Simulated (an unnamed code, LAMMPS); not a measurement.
# How settings change the result for ionic liquid triethylsulfonium Cl- at 400 K (115 atoms), part 2 of 2

One fixed geometry of ionic liquid triethylsulfonium Cl- at 400 K (115 atoms) is solved on a ladder of settings. A setting counts as converged where the r.m.s. difference of forces stays under 1 % of the r.m.s. force.

unnamed code; Kohn-Sham DFT, PBE+D4, PAW (set soft_2), plane waves.

The cell: 30 C, 5 S, 75 H and 5 Cl. The network of contacts between molecules at the start is that of the classical potential that made the cell. The density was typed from a rule of thumb and may lie off the real one at this temperature. Only the Γ point is sampled in the main run, in a cell whose shortest periodic width is 11 Å.

So far. Step 8 (Functional revPBE+D4): Forces differ from the reference by 53 meV/Å r.m.s., 5.8 % of their size; the gap by -0.017 eV. Step 9 (Spin polarised): Forces differ from the reference by 0.022 meV/Å r.m.s., 0.0024 % of their size. It took 6.5 s and 14 cycles; the reference's time can't be set against it, since the two runs asked for unlike analyses. The run ended on the unpolarised solution; from a start without moments that doesn't show that none is preferred.

## (10) Another try, on a changed input

The input is spoilt on purpose; the run shows how that looks.

Contents of input.yaml:

```yaml
crystal:
  lattice:
    - [10.61446, 0.0, 0.0]
    - [0.0, 10.61446, 0.0]
    - [0.0, 0.0, 10.61446]
  atoms:
    - { symbol: C, position: [0.44482, 0.42683, 0.90034], spin: 2.0 }
    - { symbol: C, position: [0.30565, 0.45746, 0.87493] }
    - { symbol: S, position: [0.27702, 0.44918, 0.7072] }
    - { symbol: C, position: [0.09653, 0.44823, 0.71569] }
    - { symbol: C, position: [0.02634, 0.54088, 0.8019] }
    - { symbol: C, position: [0.3018, 0.61534, 0.6609] }
    - { symbol: C, position: [0.32968, 0.63017, 0.52272] }
    - { symbol: H, position: [0.46537, 0.40834, 0.0003] }
    - { symbol: H, position: [0.51192, 0.49873, 0.86401] }
    - { symbol: H, position: [0.45614, 0.33699, 0.85758] }
    - { symbol: H, position: [0.28549, 0.54725, 0.91654] }
    - { symbol: H, position: [0.24709, 0.38448, 0.92129] }
    - { symbol: H, position: [0.05307, 0.35272, 0.72841] }
    - { symbol: H, position: [0.05634, 0.47611, 0.61853] }
    - { symbol: H, position: [0.03474, 0.63697, 0.77691] }
    - { symbol: H, position: [0.04244, 0.52858, 0.90324] }
    - { symbol: H, position: [0.92804, 0.52565, 0.79927] }
    - { symbol: H, position: [0.22882, 0.68174, 0.69636] }
    - { symbol: H, position: [0.38371, 0.642, 0.71101] }
    - { symbol: H, position: [0.4062, 0.69852, 0.50104] }
    - { symbol: H, position: [0.24618, 0.65308, 0.4696] }
    - { symbol: H, position: [0.36528, 0.53413, 0.49707] }
    - { symbol: C, position: [0.68826, 0.47132, 0.36884] }
    - { symbol: C, position: [0.62515, 0.58252, 0.32928] }
    - { symbol: S, position: [0.598, 0.57494, 0.15944] }
    - { symbol: C, position: [0.56139, 0.74492, 0.16662] }
    - { symbol: C, position: [0.42649, 0.75856, 0.22027] }
    - { symbol: C, position: [0.75976, 0.60454, 0.09867] }
    - { symbol: C, position: [0.81532, 0.4694, 0.08927] }
    - { symbol: H, position: [0.66442, 0.39012, 0.31152] }
    - { symbol: H, position: [0.79014, 0.4789, 0.35805] }
    - { symbol: H, position: [0.66336, 0.4576, 0.46589] }
    - { symbol: H, position: [0.52459, 0.57326, 0.37585] }
    - { symbol: H, position: [0.67696, 0.67148, 0.35256] }
    - { symbol: H, position: [0.62514, 0.80183, 0.23228] }
    - { symbol: H, position: [0.56254, 0.77707, 0.07484] }
    - { symbol: H, position: [0.38187, 0.84462, 0.18747] }
    - { symbol: H, position: [0.36958, 0.6867, 0.17803] }
    - { symbol: H, position: [0.41196, 0.73584, 0.32352] }
    - { symbol: H, position: [0.76372, 0.65461, 0.00876] }
    - { symbol: H, position: [0.81965, 0.65934, 0.16438] }
    - { symbol: H, position: [0.89758, 0.47, 0.03391] }
    - { symbol: H, position: [0.83152, 0.42144, 0.17559] }
    - { symbol: H, position: [0.73918, 0.41594, 0.0412] }
    - { symbol: C, position: [0.5232, 0.0513, 0.84869] }
    - { symbol: C, position: [0.6044, 0.97639, 0.76406] }
    - { symbol: S, position: [0.69686, 0.86391, 0.87007] }
    - { symbol: C, position: [0.82362, 0.97647, 0.90158] }
    - { symbol: C, position: [0.92249, 0.90619, 0.98415] }
    - { symbol: C, position: [0.76662, 0.77795, 0.73969] }
    - { symbol: C, position: [0.66629, 0.6835, 0.69588] }
    - { symbol: H, position: [0.43804, 0.07392, 0.79694] }
    - { symbol: H, position: [0.50017, 0.99649, 0.92763] }
    - { symbol: H, position: [0.56892, 0.13667, 0.86804] }
    - { symbol: H, position: [0.54708, 0.91575, 0.70096] }
    - { symbol: H, position: [0.67445, 0.03728, 0.70993] }
    - { symbol: H, position: [0.79291, 0.05577, 0.95742] }
    - { symbol: H, position: [0.86679, 0.01998, 0.82386] }
    - { symbol: H, position: [0.00644, 0.95659, 0.99963] }
    - { symbol: H, position: [0.89175, 0.87048, 0.07757] }
    - { symbol: H, position: [0.94666, 0.82668, 0.92389] }
    - { symbol: H, position: [0.79135, 0.84565, 0.66711] }
    - { symbol: H, position: [0.8496, 0.72087, 0.7606] }
    - { symbol: H, position: [0.62734, 0.64541, 0.78308] }
    - { symbol: H, position: [0.70408, 0.60434, 0.64048] }
    - { symbol: H, position: [0.58754, 0.72953, 0.64614] }
    - { symbol: C, position: [0.08537, 0.95392, 0.29578] }
    - { symbol: C, position: [0.12439, 0.97124, 0.42631] }
    - { symbol: S, position: [0.07273, 0.11331, 0.50047] }
    - { symbol: C, position: [0.89297, 0.11404, 0.48271] }
    - { symbol: C, position: [0.84439, 0.18807, 0.3649] }
    - { symbol: C, position: [0.06949, 0.05714, 0.66092] }
    - { symbol: C, position: [0.20449, 0.07782, 0.71529] }
    - { symbol: H, position: [0.11209, 0.03603, 0.2372] }
    - { symbol: H, position: [0.98707, 0.9456, 0.28568] }
    - { symbol: H, position: [0.13112, 0.8709, 0.24906] }
    - { symbol: H, position: [0.22565, 0.97816, 0.44224] }
    - { symbol: H, position: [0.09127, 0.89217, 0.48459] }
    [... 31 atom lines left out ...]
    - { symbol: H, position: [0.19626, 0.58943, 0.25195] }
    - { symbol: Cl, position: [0.95719, 0.67527, 0.48533] }
    - { symbol: Cl, position: [0.24374, 0.80598, 0.95196] }
    - { symbol: Cl, position: [0.02897, 0.21076, 0.01988] }
    - { symbol: Cl, position: [0.52929, 0.95428, 0.43846] }
    - { symbol: Cl, position: [0.73948, 0.33851, 0.77628] }
kpoints:
  mp_grid: { grid: [1, 1, 1] }
hamiltonian:
  xc: pbe
  dispersion: d4
scf:
  occupations: { method: fermi_dirac, width: 0.025 }
  max_iter: 80
output:
  forces: true
```

Command:

```sh
$ dft run input.yaml --threads 4 --pin off --max-ram 8192MiB --backend cpu --events-out ev --progress --plain --runs-dir out
```

Wall time 0.02 s (4 threads of AMD EPYC 9R45, shared host); peak memory 0.045 GiB.

The run ended with an error.

The program's message: “Error: inconsistent input (magnetization.spin_polarized): false but per-atom `spin:`, `per_species`, `initial_magnetization`, `magnetic_field`, or `spin_locking` is set”

The fault in the input: a moment without spin polarisation (crystal.atoms[0].spin = 2.0 and starting moments = "other"). The fix is to switch spin polarisation on, or take the moment out.

## (11) Other settings

Changed here: basis.ecutwfc = "250 eV", scf.lower_state_search = "light" and total_charge = 1.

Contents of input.yaml:

```yaml
crystal:
  lattice:
    - [10.61446, 0.0, 0.0]
    - [0.0, 10.61446, 0.0]
    - [0.0, 0.0, 10.61446]
  atoms:
    [... the 115 atom lines of step 3 ...]
kpoints:
  mp_grid: { grid: [1, 1, 1] }
hamiltonian:
  xc: pbe
  dispersion: d4
scf:
  occupations: { method: fermi_dirac, width: 0.025 }
  lower_state_search: light
output:
  forces: true
  stress: true
  populations: true
  dos:
    method: { smearing: { sigma: 0.15 } }
    de: 0.1
    projected: { site_lists: { C: [C], Cl: [Cl], H: [H], S: [S] } }
  eigenvalues: true
basis:
  ecutwfc: "250 eV"
total_charge: 1
```

The job ended after 3.5 s (4 threads; peak memory 0.82 GiB).

The program notes that the cutoff lies under the one recommended for these potentials.

Forces differ from the reference by 142 meV/Å r.m.s., 15 % of their size. The model changes along with numerical settings, so these numbers mix the two.

## (12) Cost against change

Each row is set against the plane-wave reference (Kohn-Sham DFT, PBE+D4, PAW (set soft_2), plane waves; r.m.s. force component 0.924 eV/Å). Energies are set beside the reference only for runs with its functional, potentials and electron count. The program adds a Pulay correction for the finite basis to its stress, so pressure follows the cutoff otherwise than in a code without one. Times are for 4 threads of AMD EPYC 9R45, shared host. The reference's time includes ELF and grids, which some other runs skip.

```tsv
run	Δ force, r.m.s. (meV/Å)	share of r.m.s. force (%)	Δ energy (meV/atom)	Δ pressure (GPa)	Δ gap (eV)	cycles	time	host memory (GiB)
reference	-	-	-	-	-	9	4.5 s	1.3
dispersion D3(BJ)+ATM	2.65	0.287	-	-0.0496	0	9	4.2 s	1.3
functional PBE0+D4	147	15.9	-	-1.73	2.16	16	39 s	2.5
k-mesh 2×2×2	4.34	0.470	0.149	0.0022	-0.0417	9	23 s	6.0
cutoff 600 eV	5.18	0.561	-2.41	-0.029	-2.0e-4	9	6.5 s	2.0
functional revPBE+D4	53.4	5.78	-	0.0135	-0.0172	9	4.3 s	1.3
spin polarised §	0.022	0.0024	0	0	0	14	6.5 s	1.8
basis.ecutwfc = "250 eV", scf.lower_state_search = "light" and total_charge = 1	142	15.4	-	-	-	19	3.5 s	0.82
```

§ No starting moments were typed, so this run doesn't test for magnetism.

## (13) What the reference run shows

The comparisons rest on this run, so its electronic structure is set out here.

Length of the force by element:

```tsv
element	coordination	atoms	mean length of the force (eV/Å)	spread	least	most
C	all	30	1.89	1.05	0.540	4.75
Cl	all	5	0.287	0.104	0.134	0.413
H	all	75	1.03	0.539	0.190	2.36
S	all	5	3.19	0.402	2.61	3.83
```

Löwdin charges by element (they lack the spilled electrons, 0.030 e an atom on average):

```tsv
element	coordination	atoms	mean charge (e)	spread	least	most
C	all	30	-0.390	0.066	-0.482	-0.269
Cl	all	5	-0.792	0.0088	-0.805	-0.784
H	all	75	0.206	0.0238	0.125	0.256
S	all	5	0.723	0.0292	0.670	0.757
```

States in the cell by windows of 1 eV, zero at the Fermi level; the larger projections on atomic orbitals stand beside the total:

```tsv
from (eV)	to (eV)	total	C p	H s	Cl p	S p
-10	-9	8.8	5.2	1.9	0.0	1.4
-9	-8	26.3	16.0	5.7	0.0	3.5
-8	-7	21.4	14.2	5.3	0.0	1.1
-7	-6	28.6	18.2	7.3	0.0	2.0
-6	-5	41.8	23.4	13.2	0.1	4.3
-5	-4	23.1	12.0	7.7	0.1	2.8
-4	-2	0.0	0.0	0.0	0.0	0.0
-2	-1	22.2	0.3	0.2	21.3	0.1
-1	0	7.8	0.1	0.0	7.5	0.0
0	1	3.5	1.1	0.2	0.0	1.2
1	2	13.4	4.1	1.0	0.1	4.7
2	3	4.7	1.2	0.9	0.0	1.1
3	4	18.8	4.6	5.5	0.1	1.2
4	5	26.8	4.9	9.2	0.2	0.7
```

The curve was stored every 0.10 eV, coarse against its broadening of 0.08 eV, so these counts are rough.

Between -20 and -10 eV lie 80 more states.

The levels nearest the highest filled one (over half full), pooled over k-points and spins:

```tsv
level less the highest filled one (eV)	occupation
-0.250	2
-0.222	2
-0.202	2
-0.177	2
-0.157	2
0	2
1.56	0
1.77	0
1.86	0
2.11	0
2.25	0
2.29	0
```

Electrostatic potential energy in the ab plane at fractional z = 0.483, with atoms of H and S and C and Cl within 0.2 Å of it. With pseudopotentials it is smooth inside the atoms' cores, unlike the true potential.

Values in eV, 13 rows by 16 columns, each cell a mean:
```
  2 -11 -11  -2   2   6   6  -7 -36 -15   6   7   5   3   3   4
  2 -22  -2   4   5   6   7   4  -4   2   7   7   6   6   6   6
  6   5   5   5   5   5   5   6   6   7   6   6   6   7   6   5
-10   6   6   3   1   0 -14  -1   5   5   5   6   7   6 -13 -30
-15   6   5  -9 -23 -30  -9   2   4   4   5   5   6   6 -18 -36
  5   6   5   3  -1 -17  -9   3   3   4   4   5   6   7   5   2
  6   5   3   3   3  -5  -5   3   3   3 -10  -1   5   6   6   6
  5   4   1   1   2   2   2   3   3   3  -6   1   5   5   5   5
  4   4   3   3  -1  -8 -10  -5  -3   2   4   5   5   5   5   5
  3   3   4   3  -1 -27 -35 -12 -13 -21   3   5   5   4   4   4
-12 -20  -4   3   3  -3  -5   2   3   3   5   5   4  -3 -13  -3
-31 -37 -18   2   3   3   4   6   6   7   6   5   3 -18 -39 -16
 -8 -17  -8   0   2   5   6   4  -6   2   7   6   4 -12 -14   0
```
Columns run along a (10.6 Å; values clipped at the 3rd and 97th percentile), rows up along b (10.6 Å). Atoms in or near the plane, at fractional coordinates: H at (0.41, 0.70), H at (0.25, 0.65), H at (0.37, 0.53), H at (0.66, 0.46), S at (0.07, 0.11), C at (0.89, 0.11), H at (0.09, 0.89), H at (0.57, 0.26), Cl at (0.96, 0.68).

Valence density in the ab plane at fractional z = 0.483, with atoms of H and S and C and Cl within 0.2 Å of it. It is the smooth field of the valence electrons, not physical close to the nuclei.

Ten even steps from '0' (0.0 e/Å³) to '9' (1.8 e/Å³), each cell a mean:
```
013554320000026997310000001000
025852100000025896310000000000
016731000000012443100000000000
001100000000000110000000000000
000000000000000000000000000000
210000000000000000000000001244
730000011123410000000000003788
941000156556620000000000014833
731000279975310000000000013788
310000024675200000000000001344
000000001366200000000000000011
000000000134100000011100000000
000000000000000000135200000000
000000000000000000023100000000
000000000000000000000000000000
000000001222222210000000000000
000000003688765553100000000000
000000002599975578200000000000
011100001256532233100000001100
245521000123210000000000124422
554641000000000000000000159864
553541000000000000000000159964
346641000000001111000000159732
124542210000013564100000145310
```
Columns run along a (10.6 Å), rows up along b (10.6 Å). Atoms in or near the plane, at fractional coordinates: H at (0.41, 0.70), H at (0.25, 0.65), H at (0.37, 0.53), H at (0.66, 0.46), S at (0.07, 0.11), C at (0.89, 0.11), H at (0.09, 0.89), H at (0.57, 0.26), Cl at (0.96, 0.68).

Mean Löwdin charges: C -0.39, Cl -0.79, H +0.21, S +0.72 e (they miss 1.3 % of the electrons, so they add up to more than the cell's charge).

## (14) Local order

These statistics describe the geometry on which the runs were made.

Density 1.07 g/cm³, 10.40 Å³ an atom.

Pair distribution functions g(r), in bins of 0.2 Å:

```tsv
r (Å)	total	H-H	H-C	H-Cl	H-S	C-C	C-Cl
1.00	2.58	0.00	7.55	0.00	0.00	0.00	0.00
1.20	1.92	0.00	5.65	0.00	0.00	0.00	0.00
1.40	0.13	0.00	0.00	0.00	0.00	1.98	0.00
1.60	0.54	0.50	0.00	0.00	0.00	4.88	0.00
1.80	1.40	2.72	0.00	0.00	0.00	0.00	0.00
2.00	0.51	0.25	0.94	0.00	0.00	0.00	0.00
2.20	1.18	0.86	2.37	0.00	0.24	0.00	0.00
2.40	0.89	1.40	0.15	0.00	4.32	0.00	0.00
2.60	1.00	1.44	0.41	0.00	3.30	0.31	0.00
2.80	0.96	0.74	0.88	1.14	1.49	1.64	0.00
3.00	1.01	1.01	0.90	2.51	1.81	0.24	0.00
3.20	0.91	0.78	1.10	1.61	1.38	0.40	0.30
3.40	0.81	0.78	0.71	2.08	0.56	0.83	0.54
3.60	0.91	0.69	0.85	1.84	1.46	0.65	2.44
3.80	0.95	0.92	0.95	1.05	0.61	0.88	2.89
4.00	0.98	1.08	0.91	0.63	0.64	1.11	2.15
4.20	1.11	1.07	1.15	0.86	0.29	1.75	3.07
4.40	1.12	0.93	1.36	1.38	1.19	1.24	1.14
4.60	0.95	1.05	0.95	0.77	0.72	0.90	1.04
4.80	1.03	1.00	1.06	1.39	0.72	1.06	0.97
5.00	0.97	1.06	0.81	1.01	0.61	1.40	0.65
5.20	1.02	1.03	1.01	0.94	0.99	0.89	0.72
```

Bonds by pair of elements; cutoffs follow the first minimum of g(r), held within bounds set by covalent radii, and pairs that aren't listed don't count as bonded:

```tsv
pair A-B	cutoff (Å)	bonds	mean length (Å)	spread (Å)	shortest (Å)	B about A	A about B
H-C	1.34	75	1.09	0.03	1.03	1	2.5
C-C	1.85	15	1.52	0.041	1.42	1	1
C-S	2.21	15	1.85	0.044	1.79	0.5	3
```

How many atoms have how many bonded neighbours:

```tsv
element	mean	0	1	3	4
C	4	0	0	0	30
Cl	0	5	0	0	0
H	1	0	75	0	0
S	3	0	0	5	0
```

Counting bonds as in the table, all C atoms have 4, all H atoms have 1 and all S atoms have 3 bonded neighbours.

Local excerpt of 8 atoms (numbers count through the whole input) about H104, picked at random; x, y, z are measured from there.

```tsv
atom	x	y	z	distance (Å)	bonds	Löwdin charge (e)	Fx	Fy	Fz (eV/Å)
H104	0.00	0.00	0.00	0.00	1	0.17	0.51	-0.19	0.12
C93	0.00	-1.05	-0.32	1.10	4	-0.42	-0.74	-0.12	0.82
H103	-0.12	-1.69	0.58	1.79	1	0.21	0.30	0.29	-0.24
H105	0.88	-1.34	-0.83	1.80	1	0.22	1.45	-0.28	-0.37
C92	-1.20	-1.27	-1.15	2.10	4	-0.29	0.00	-0.28	-0.68
H22	-1.31	1.57	-0.77	2.19	1	0.13	-0.08	0.73	-0.59
H102	-2.00	-0.90	-0.51	2.26	1	0.17	-0.77	-0.14	-0.50
H32	1.86	0.76	-1.10	2.29	1	0.22	0.37	-0.59	0.78
```

The column of bonds counts only the pairs H-C within 1.34 Å, C-C within 1.85 Å, C-S within 2.21 Å; other neighbours, such as metal atoms beside each other in a compound, aren't counted, and periodic images can show an atom twice.

## (15) Results

```
free energy per atom                             : -162.1339 eV/atom
pressure                                         : 0.5378 GPa
r.m.s. force component                           : 0.9243 eV/Å
gap (highest filled to lowest empty level) : 1.562 eV
wall time of the 8 DFT runs                      : 91 s
```

In words: Tightening the reference moves its forces by 0.56 % with a cutoff of 600 eV and 0.47 % with the k-mesh 2×2×2, within the tolerance. Among the changes of functional, dispersion, potentials or spin set against this reference that can be judged, functional PBE0+D4 moves the forces most, by 147 meV/Å r.m.s. (16 %). Left aside here: spin polarised (0.022 meV/Å). The gap changes by +2.16 eV with PBE0 (besides, the parameters of the dispersion term change with the functional).

Filled and empty levels are parted by 1.56 eV (at Γ alone); a semilocal functional tends to put such gaps too low. In a disordered cell it changes from sample to sample and from frame to frame. Counting bonds as in the table, all C atoms have 4, all H atoms have 1 and all S atoms have 3 bonded neighbours.

Caveats: In the spin-polarised runs the search for a state of lower energy was switched off. The force components of 0.92 eV/Å r.m.s. hold both thermal displacement and the mismatch between the potential that made the cell and DFT, above all in bond lengths inside molecules. The pressure of a single frame lacks the kinetic term.

[Logs are printed without paths, hosts, clocks, repeated set-up lines and the standing remarks that a program may print on its own settings, such as how far it seeks lower states.]

[Hosts, paths, dates, database ids (printed as entryN), source tags and the programs' standing remarks are cut or masked in the printed files.]
